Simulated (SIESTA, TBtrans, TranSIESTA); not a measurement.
# Transport through W chain with an S atom bridging one bond (relaxed at zero bias, lead layers held)

Wanted: T(E) and the current-voltage curve of W chain with an S atom bridging one bond (relaxed at zero bias, lead layers held). The current runs along the third cell vector; the first and last atoms are layers of the leads.

Program: SIESTA 5.4.2, TranSIESTA 5.4.2 and TBtrans 5.4.2. Level of theory: PBEsol, numerical atomic orbitals (DZP), PseudoDojo norm-conserving files converted to PSML; Green functions with half-infinite leads, in the first sound run; inputs show where later runs differ. Results are calculated unless marked as measured.

Most raw output is cut from this account.

## (1) Set-up

The cell holds 13 atoms: 12 W and 1 S. Its edges and angles: a = 9.000 Å, b = 9.000 Å, c = 27.200 Å, α = 90.0°, β = 90.0°, γ = 90.0°. Regions: left electrode layer, 4 atoms (4 W); scattering region, 5 atoms (4 W and 1 S); right electrode layer, 4 atoms (4 W). Vacuum lies along a and b. The structure's axis is c.

## (2) Relaxation with the leads held

The cell was put together by a script, and a conductance hangs on how the channel binds, so the channel relaxes first, in a cell of fixed length. The input lists the atoms that are held; the electrode layers are among them, since they must match the electrode run.

RELAX.fdf reads:

```
SystemLabel RELAX
NumberOfAtoms 13
NumberOfSpecies 2
%block ChemicalSpeciesLabel
  1 74 W
  2 16 S
%endblock ChemicalSpeciesLabel
LatticeConstant 1.0 Ang
%block LatticeVectors
  9.000000 0.000000 0.000000
  0.000000 9.000000 0.000000
  0.000000 0.000000 27.200000
%endblock LatticeVectors
AtomicCoordinatesFormat Ang
%block AtomicCoordinatesAndAtomicSpecies
  4.500000 4.500000 1.125000 1
  4.500000 4.500000 3.375000 1
  4.500000 4.500000 5.625000 1
  4.500000 4.500000 7.875000 1
  4.500000 4.500000 10.125000 1
  4.500000 4.500000 12.375000 1
  6.212087 4.500000 13.600000 2
  4.500000 4.500000 14.825000 1
  4.500000 4.500000 17.075000 1
  4.500000 4.500000 19.325000 1
  4.500000 4.500000 21.575000 1
  4.500000 4.500000 23.825000 1
  4.500000 4.500000 26.075000 1
%endblock AtomicCoordinatesAndAtomicSpecies
XC.Functional GGA
XC.Authors PBEsol
PAO.BasisSize DZP
PAO.EnergyShift 0.01 Ry
PAO.SplitNorm 0.15
Mesh.Cutoff 300 Ry
ElectronicTemperature 800 K
Spin non-polarized
MaxSCFIterations 100
SCF.MustConverge false
SCF.DM.Tolerance 0.0002
SCF.H.Tolerance 0.002 eV
SCF.Mixer.Method Pulay
SCF.Mixer.Weight 0.1
SCF.Mixer.History 10
WriteMullikenPop 1
%block kgrid.MonkhorstPack
  1 0 0 0.0
  0 1 0 0.0
  0 0 4 0.0
%endblock kgrid.MonkhorstPack
MD.TypeOfRun Broyden
MD.Steps 40
MD.MaxForceTol 0.05 eV/Ang
MD.MaxDispl 0.15 Ang
Geometry.Must.Converge false
WriteForces true
WriteMDXmol true
%block Geometry.Constraints
  atom [1 -- 4]
  atom [10 -- 13]
%endblock Geometry.Constraints
```

On the command line:

```bash
$ OMP_NUM_THREADS=1 mpirun -n 4 siesta RELAX.fdf > relax.out
```

Elapsed: 3 min, on 4 MPI ranks of Arm Neoverse V2, shared host; peak memory 1.1 GiB.

Relaxation path:

| step | energy less that of the first step (eV) |
| --- | --- |
| 1 | 0.0000 |
| 2 | -0.6382 |
| 3 | -0.6812 |
| 4 | -0.6938 |
| 5 | -0.6959 |
| 6 | -0.6199 |
| 7 | -0.6645 |
| 8 | -0.6710 |
| 9 | -0.6706 |
| 10 | -0.6687 |
| 11 | -0.6724 |
| 12 | -0.6723 |
| 13 | -0.6744 |
| 14 | -0.6746 |
| 15 | -0.6745 |
| 16 | -0.6707 |
| 17 | -0.6698 |

The atoms that moved most (Å):

```csv
atom,dx,dy,dz,length
S7,0.188,0.000,0.000,0.188
W9,-0.078,0.000,-0.014,0.079
W5,-0.078,0.000,0.014,0.079
W8,-0.046,0.000,-0.024,0.052
W6,-0.046,0.000,0.023,0.052
```

The relaxed structure:

```cif
data_structure
_symmetry_space_group_name_H-M 'P 1'
_symmetry_Int_Tables_number 1
_cell_length_a 9.0000
_cell_length_b 9.0000
_cell_length_c 27.2000
_cell_angle_alpha 90.000
_cell_angle_beta 90.000
_cell_angle_gamma 90.000
_cell_volume 2203.20
loop_
_atom_site_label
_atom_site_type_symbol
_atom_site_fract_x
_atom_site_fract_y
_atom_site_fract_z
_atom_site_occupancy
W1 W 0.50000 0.50000 0.04136 1
W2 W 0.50000 0.50000 0.12408 1
W3 W 0.50000 0.50000 0.20680 1
W4 W 0.50000 0.50000 0.28952 1
W5 W 0.49137 0.50000 0.37274 1
W6 W 0.49490 0.50000 0.45582 1
S7 S 0.71116 0.50000 0.50000 1
W8 W 0.49490 0.50000 0.54415 1
W9 W 0.49137 0.50000 0.62726 1
W10 W 0.50000 0.50000 0.71048 1
W11 W 0.50000 0.50000 0.79320 1
W12 W 0.50000 0.50000 0.87592 1
W13 W 0.50000 0.50000 0.95864 1
```

Numbers from this step:

| Quantity | Value |
| --- | --- |
| free energy | -24970.8177 eV |
| Fermi energy | -3.668 eV |
| orbitals | 241 |
| largest force component on a free atom | 0.04190 eV/Å |
| geometry steps | 18 |

The path lists 17 of the run's 18 geometries; the energy of the last one is missing from the table. From the first geometry to the last the energy changes by -0.673 eV.

## (3) The electrode

This step: PBEsol, numerical atomic orbitals (DZP), PseudoDojo norm-conserving files converted to PSML; periodic bulk run (SIESTA 5.4.2).

System of this step: principal layer of the lead. The cell holds 4 atoms: 4 W. Cell: a = 9.000 Å, b = 9.000 Å, c = 9.000 Å, α = 90.0°, β = 90.0°, γ = 90.0°. Vacuum lies along a and b. The structure's axis is c.

The half-infinite leads enter through self-energies, which come from the Hamiltonian of one bulk principal layer. This run also gives the lead's Fermi level, to which the junction is matched.

ELEC.fdf reads:

```
SystemLabel ELEC
NumberOfAtoms 4
NumberOfSpecies 2
%block ChemicalSpeciesLabel
  1 74 W
  2 16 S
%endblock ChemicalSpeciesLabel
LatticeConstant 1.0 Ang
%block LatticeVectors
  9.000000 0.000000 0.000000
  0.000000 9.000000 0.000000
  0.000000 0.000000 9.000000
%endblock LatticeVectors
AtomicCoordinatesFormat Ang
%block AtomicCoordinatesAndAtomicSpecies
  4.500000 4.500000 1.125000 1
  4.500000 4.500000 3.375000 1
  4.500000 4.500000 5.625000 1
  4.500000 4.500000 7.875000 1
%endblock AtomicCoordinatesAndAtomicSpecies
XC.Functional GGA
XC.Authors PBEsol
PAO.BasisSize DZP
PAO.EnergyShift 0.01 Ry
PAO.SplitNorm 0.15
Mesh.Cutoff 300 Ry
ElectronicTemperature 300 K
Spin non-polarized
MaxSCFIterations 200
SCF.MustConverge true
SCF.DM.Tolerance 0.0001
SCF.H.Tolerance 0.001 eV
SCF.Mixer.Method Pulay
SCF.Mixer.Weight 0.1
SCF.Mixer.History 10
WriteMullikenPop 1
%block kgrid.MonkhorstPack
  1 0 0 0.0
  0 1 0 0.0
  0 0 34 0.0
%endblock kgrid.MonkhorstPack
Diag.ParallelOverK true
TS.HS.Save true
TS.DE.Save true
```

On the command line:

```bash
$ OMP_NUM_THREADS=1 mpirun -n 4 siesta ELEC.fdf > main.lead.out
```

Elapsed: 4.2 s, on 4 MPI ranks; peak memory 0.76 GiB.

This step gave:

```
free energy                                    : -8222.7705 eV
Fermi energy                                   : -3.627 eV
orbitals                                       : 76
largest coupling past the next principal layer : 0 eV
```

SIESTA lists orbital radii in bohr. The longest on the lead's atoms, 6.66 bohr, is 3.52 Å, so two such orbitals overlap up to 7.04 Å; the nearest atoms of layers two apart are 11.25 Å apart. The projectors of the pseudopotentials let the Hamiltonian reach a little farther than the overlap.

The open system couples each principal layer to its neighbours alone. The stored Hamiltonian has no element past the next layer.

## (4) The junction at zero bias, case first run

This step: PBEsol, numerical atomic orbitals (DZP), PseudoDojo norm-conserving files converted to PSML; open system by non-equilibrium Green functions (TranSIESTA 5.4.2).

System of this step: W chain with an S atom bridging one bond as built, then relaxed. The cell holds 13 atoms: 12 W and 1 S. Its edges and angles: a = 9.000 Å, b = 9.000 Å, c = 27.200 Å, α = 90.0°, β = 90.0°, γ = 90.0°. Regions: left electrode layer, 4 atoms (4 W); scattering region, 5 atoms (4 W and 1 S); right electrode layer, 4 atoms (4 W). Vacuum lies along a and b. The structure's axis is c.

Now the junction itself. A periodic cycle gives a start, then the density is found from Green functions with open boundaries, summed on a complex contour that starts below the deepest valence shell.

DEV.fdf reads:

```
SystemLabel DEV
NumberOfAtoms 13
NumberOfSpecies 2
%block ChemicalSpeciesLabel
  1 74 W
  2 16 S
%endblock ChemicalSpeciesLabel
LatticeConstant 1.0 Ang
%block LatticeVectors
  9.000000 0.000000 0.000000
  0.000000 9.000000 0.000000
  0.000000 0.000000 27.200000
%endblock LatticeVectors
AtomicCoordinatesFormat Ang
%block AtomicCoordinatesAndAtomicSpecies
  4.500000 4.500000 1.125000 1
  4.500000 4.500000 3.375000 1
  4.500000 4.500000 5.625000 1
  4.500000 4.500000 7.875000 1
  4.422304 4.500000 10.138514 1
  4.454104 4.500000 12.398381 1
  6.400418 4.500000 13.600055 2
  4.454080 4.500000 14.800902 1
  4.422296 4.500000 17.061352 1
  4.500000 4.500000 19.325000 1
  4.500000 4.500000 21.575000 1
  4.500000 4.500000 23.825000 1
  4.500000 4.500000 26.075000 1
%endblock AtomicCoordinatesAndAtomicSpecies
XC.Functional GGA
XC.Authors PBEsol
PAO.BasisSize DZP
PAO.EnergyShift 0.01 Ry
PAO.SplitNorm 0.15
Mesh.Cutoff 300 Ry
ElectronicTemperature 300 K
Spin non-polarized
MaxSCFIterations 200
SCF.MustConverge true
SCF.DM.Tolerance 0.002
SCF.H.Tolerance 0.03 eV
TS.SCF.DM.Tolerance 0.0001
TS.SCF.H.Tolerance 2.205e-04 Ry
SCF.Mixer.Method Pulay
SCF.Mixer.Weight 0.1
SCF.Mixer.History 10
WriteMullikenPop 1
%block kgrid.MonkhorstPack
  1 0 0 0.0
  0 1 0 0.0
  0 0 6 0.0
%endblock kgrid.MonkhorstPack
%block TS.Elecs
  Left
  Right
%endblock TS.Elecs
%block TS.Elec.Left
  HS ELEC.TSHS
  DM-init bulk
  chemical-potential Left
  semi-inf-direction -A3
  electrode-position 1
  bulk true
  Eta 0.0001 eV
  Out-of-core true
  tbt.Out-of-core false
%endblock TS.Elec.Left
%block TS.Elec.Right
  HS ELEC.TSHS
  DM-init bulk
  chemical-potential Right
  semi-inf-direction +A3
  electrode-position end -1
  bulk true
  Eta 0.0001 eV
  Out-of-core true
  tbt.Out-of-core false
%endblock TS.Elec.Right
%block TS.ChemPots
  Left
  Right
%endblock TS.ChemPots
%block TS.ChemPot.Left
  mu V/2
  contour.eq
    begin
      C-Left
      T-Left
    end
%endblock TS.ChemPot.Left
%block TS.Contour.C-Left
  part circle
  from -100.0 eV + V/2 to -10 kT + V/2
  points 40
  method g-legendre
%endblock TS.Contour.C-Left
%block TS.Contour.T-Left
  part tail
  from prev to inf
  points 10
  method g-fermi
%endblock TS.Contour.T-Left
%block TS.ChemPot.Right
  mu -V/2
  contour.eq
    begin
      C-Right
      T-Right
    end
%endblock TS.ChemPot.Right
%block TS.Contour.C-Right
  part circle
  from -100.0 eV - V/2 to -10 kT - V/2
  points 40
  method g-legendre
%endblock TS.Contour.C-Right
%block TS.Contour.T-Right
  part tail
  from prev to inf
  points 10
  method g-fermi
%endblock TS.Contour.T-Right
TS.Elecs.Neglect.Principal true
TS.Contours.Eq.Pole 2.5 eV
%block TS.Contours.nEq
  neq
%endblock TS.Contours.nEq
%block TS.Contour.nEq.neq
  part line
  from -|V|/2 - 5 kT to |V|/2 + 5 kT
  delta 0.02 eV
  method mid-rule
%endblock TS.Contour.nEq.neq
SaveElectrostaticPotential true
DM.UseSaveDM true
SolutionMethod transiesta
TS.Voltage 0 eV
TS.SCF.dQ.Converge false
TS.Contours.nEq.Eta 0.005 eV
```

On the command line:

```bash
$ OMP_NUM_THREADS=1 mpirun -n 4 siesta DEV.fdf > main.scf0.out
```

It took 24 s on 4 MPI ranks; peak memory 1 GiB.

Numbers from this step:

```
orbitals                         : 241
excess charge of the open region : -0.0127 e
```

The open region is not held to a fixed charge; it ends 0.013 electron under neutrality, which is small.

## (5) Transmission at zero bias, case first run

This step: PBEsol, numerical atomic orbitals (DZP), PseudoDojo norm-conserving files converted to PSML; open system by non-equilibrium Green functions (TBtrans 5.4.2).

With the Hamiltonian fixed, the transmission follows on an energy grid along the real axis; no further self-consistency is needed.

TBT.fdf reads:

```
TS.Voltage 0 eV
%block TBT.k
  1 0 0 0.0
  0 1 0 0.0
  0 0 1 0.0
%endblock TBT.k
%block TBT.Contour.line
  from -2.0125 eV to 2.0125 eV
  delta 0.025 eV
  method mid-rule
%endblock TBT.Contour.line
TBT.T.Bulk true
TBT.DOS.Gf true
TBT.T.Eig 3
TBT.Elecs.Eta 0.0001 eV
TBT.DOS.A true
TBT.Current.Orb true
%include DEV.fdf
```

On the command line:

```bash
$ OMP_NUM_THREADS=1 mpirun -n 4 tbtrans TBT.fdf > main.tbt0.out
```

Run time: 2.7 s. Hardware: 4 MPI ranks; peak memory 0.17 GiB.

Numbers from this step:

```
transmission at the Fermi level : 4.171
open channels of the lead       : 5.998
conductance                     : 4.169 G₀
thermopower                     : 0.1971 μV/K
```

One spin. Transmission against energy, zero at the Fermi level:

energy (eV), transmission and a bar from the least value:
```
   -2.000       2.66 ##############
   -1.900       2.71 ##############
   -1.800       2.76 ###############
   -1.700       2.80 ###############
   -1.600       2.83 ################
   -1.500       2.85 ################
   -1.400       2.87 ################
   -1.300       2.89 ################
   -1.200       2.90 ################
   -1.100       2.92 #################
   -1.000       2.97 #################
   -0.900       3.22 ####################
   -0.800       3.78 ##########################
   -0.700       3.85 ###########################
   -0.600       3.98 ############################
   -0.500       4.06 #############################
   -0.400       4.11 #############################
   -0.300       4.15 ##############################
   -0.200       4.17 ##############################
   -0.100       4.18 ##############################
    0.000       4.17 ##############################
    0.100       4.15 ##############################
    0.200       4.13 #############################
    0.300       4.09 #############################
    0.400       4.04 #############################
    0.500       3.99 ############################
    0.600       3.94 ###########################
    0.700       3.87 ###########################
    0.800       3.81 ##########################
    0.900       3.74 #########################
    1.000       3.66 #########################
    1.100       3.57 ########################
    1.200       3.47 ######################
    1.300       3.33 #####################
    1.400       3.17 ###################
    1.500       2.97 #################
    1.600       2.73 ###############
    1.700       2.43 ###########
    1.800       1.96 ######
    1.900       1.42 #
    2.000       1.35
```

Mulliken DOS an atom, one spin over height of the atomic layer and energy from the Fermi level.

Ten even steps from '_' (0.06 states/eV) to '@' (1.45 states/eV), each cell a mean:
```
--::__::--
%%==__==%%
@@++__++@@
@@**__**@@
%%**__**@@
####..####
**##..##**
++##..##++
++##..##++
++**__**++
****__****
%%**__**%%
@@**__**@@
@@++__++@@
%%++__++%%
==##__##==
--++__++--
::--__--::
::--__--::
::--__--::
----__----
----__----
```
Columns: height of the atomic layer (Å) from 10.1 to 17.1 (not evenly spaced); rows upwards: energy from the Fermi level (eV) from -2 to 2.

One spin. Table of open channels of the lead by energy, zero at the Fermi level:

```csv
energy (eV),open channels of the lead
-2.000,4.00
-1.800,4.00
-1.600,4.00
-1.400,4.00
-1.200,4.00
-1.000,4.00
-0.800,4.00
-0.600,6.00
-0.400,6.00
-0.200,6.00
0.000,6.00
0.200,6.00
0.400,6.00
0.600,6.00
0.800,6.00
1.000,6.00
1.200,6.00
1.400,6.00
1.600,6.00
1.800,5.99
2.000,4.00
```

The density of states, device has structure finer than the step of the table below, so its rows give means over 0.2 eV, whole bins alone (the curve runs from -2 to 2 eV). Peaks (eV: height): -0.82: 4.10, -0.42: 4.67, 1.35: 4.92.

One spin; device region. Table of density of states, device by energy, zero at the Fermi level; means over each step:

| energy (eV) | density of states, device (states/eV) |
| --- | --- |
| -1.8 | 2.16 |
| -1.6 | 2.05 |
| -1.4 | 2.03 |
| -1.2 | 2.14 |
| -1.0 | 2.76 |
| -0.8 | 3.71 |
| -0.6 | 4.35 |
| -0.4 | 4.65 |
| -0.2 | 4.52 |
| 0.0 | 4.28 |
| 0.2 | 4.07 |
| 0.4 | 3.96 |
| 0.6 | 4.01 |
| 0.8 | 4.23 |
| 1.0 | 4.55 |
| 1.2 | 4.82 |
| 1.4 | 4.89 |
| 1.6 | 4.60 |
| 1.8 | 3.30 |

The eigenchannel transmission by energy, zero at the Fermi level:

| energy (eV) | channel 1 | channel 2 | channel 3 |
| --- | --- | --- | --- |
| -2.000 | 1.000 | 0.992 | 0.619 |
| -1.900 | 1.000 | 0.995 | 0.674 |
| -1.800 | 1.000 | 0.996 | 0.722 |
| -1.700 | 1.000 | 0.997 | 0.763 |
| -1.600 | 1.000 | 0.997 | 0.799 |
| -1.500 | 1.000 | 0.998 | 0.829 |
| -1.400 | 0.999 | 0.998 | 0.856 |
| -1.300 | 0.999 | 0.998 | 0.880 |
| -1.200 | 0.999 | 0.998 | 0.900 |
| -1.100 | 0.999 | 0.998 | 0.919 |
| -1.000 | 1.000 | 0.997 | 0.936 |
| -0.900 | 1.000 | 0.995 | 0.952 |
| -0.800 | 0.999 | 0.968 | 0.963 |
| -0.700 | 0.999 | 0.983 | 0.979 |
| -0.600 | 0.998 | 0.975 | 0.969 |
| -0.500 | 0.999 | 0.971 | 0.965 |
| -0.400 | 0.999 | 0.969 | 0.964 |
| -0.300 | 0.999 | 0.967 | 0.966 |
| -0.200 | 0.999 | 0.967 | 0.966 |
| -0.100 | 0.999 | 0.967 | 0.964 |
| 0.000 | 0.999 | 0.965 | 0.962 |
| 0.100 | 0.999 | 0.962 | 0.960 |
| 0.200 | 0.999 | 0.958 | 0.957 |
| 0.300 | 0.998 | 0.954 | 0.953 |
| 0.400 | 0.998 | 0.949 | 0.946 |
| 0.500 | 0.998 | 0.944 | 0.939 |
| 0.600 | 0.998 | 0.937 | 0.935 |
| 0.700 | 0.997 | 0.932 | 0.929 |
| 0.800 | 0.997 | 0.926 | 0.918 |
| 0.900 | 0.997 | 0.920 | 0.905 |
| 1.000 | 0.997 | 0.910 | 0.890 |
| 1.100 | 0.996 | 0.897 | 0.870 |
| 1.200 | 0.996 | 0.878 | 0.847 |
| 1.300 | 0.996 | 0.852 | 0.819 |
| 1.400 | 0.996 | 0.814 | 0.784 |
| 1.500 | 0.996 | 0.759 | 0.743 |
| 1.600 | 0.996 | 0.690 | 0.679 |
| 1.700 | 0.996 | 0.622 | 0.558 |
| 1.800 | 0.996 | 0.517 | 0.330 |
| 1.900 | 0.996 | 0.393 | 0.0313 |
| 2.000 | 0.996 | 0.312 | 0.0292 |

The conductance is 4.17 G0. The largest eigenchannels at the Fermi level pass 1.00, 0.96 and 0.96; of T(E_F) = 4.17, 1.2 runs in channels that were not listed. By hand: With G0 = 2e²/h = 77.48 µS, G = 4.17 × 77.48 µS = 323 µS, a resistance of 3.10 kΩ.

## (6) The open system under bias, case first run, bias 0.25 V

This step: PBEsol, numerical atomic orbitals (DZP), PseudoDojo norm-conserving files converted to PSML; open system by non-equilibrium Green functions (TranSIESTA 5.4.2).

The lower lead's level is set to +0.125 eV and the upper one's to -0.125 eV. The run starts from the density of the voltage before, since a large jump in bias often fails to converge.

DEV.fdf, as its differences from that of step 4:

```diff
@@ -37,3 +37,3 @@
 Spin non-polarized
-MaxSCFIterations 200
+MaxSCFIterations 120
 SCF.MustConverge true
@@ -42,6 +42,6 @@
 TS.SCF.DM.Tolerance 0.0001
-TS.SCF.H.Tolerance 2.205e-04 Ry
+TS.SCF.H.Tolerance 3.675e-04 Ry
 SCF.Mixer.Method Pulay
 SCF.Mixer.Weight 0.1
-SCF.Mixer.History 10
+SCF.Mixer.History 4
 WriteMullikenPop 1
@@ -136,3 +136,3 @@
 SolutionMethod transiesta
-TS.Voltage 0 eV
+TS.Voltage 0.25 eV
 TS.SCF.dQ.Converge false
```

On the command line:

```bash
$ OMP_NUM_THREADS=1 mpirun -n 4 siesta DEV.fdf > main.scf0.25.out
```

Run time: 16 s. Hardware: 4 MPI ranks; peak memory 0.94 GiB.

Numbers from this step:

| Quantity | Value |
| --- | --- |
| excess charge of the open region | -0.0131 e |

Electrostatic, mean over the points within 1.5 Å of the atoms' projections. Table of potential energy less that at 0 V, bias 0.25 V by z:

```
z (Å)  potential energy less that at 0 V, bias 0.25 V (eV)
    0                                                0.125
    1                                                0.121
    2                                                0.118
    3                                                0.114
    4                                                0.111
    5                                                0.109
    6                                                0.108
    7                                                0.112
    8                                                0.114
    9                                                0.106
   10                                               0.0745
   11                                               0.0409
   12                                               0.0367
   13                                              0.00495
   14                                              -1.3e-4
   15                                              -0.0355
   16                                              -0.0420
   17                                              -0.0755
   18                                               -0.106
   19                                               -0.119
   20                                               -0.116
   21                                               -0.111
   22                                               -0.110
   23                                               -0.112
   24                                               -0.115
   25                                               -0.118
   26                                               -0.122
   27                                               -0.125
```

The open region is not held to a fixed charge; it ends 0.013 electron under neutrality, which is small. Over a third of the bias falls in the electrode layers or within 2 Å of them; a longer scattering region was not tried.

(Continued in part 2 of 3.)

[Logs are printed without paths, hosts, clocks, repeated set-up lines and the standing remarks that a program may print on its own settings, such as how far it seeks lower states.]

[Hosts, paths, dates, database ids (printed as entryN), source tags and the programs' standing remarks are cut or masked in the printed files.]
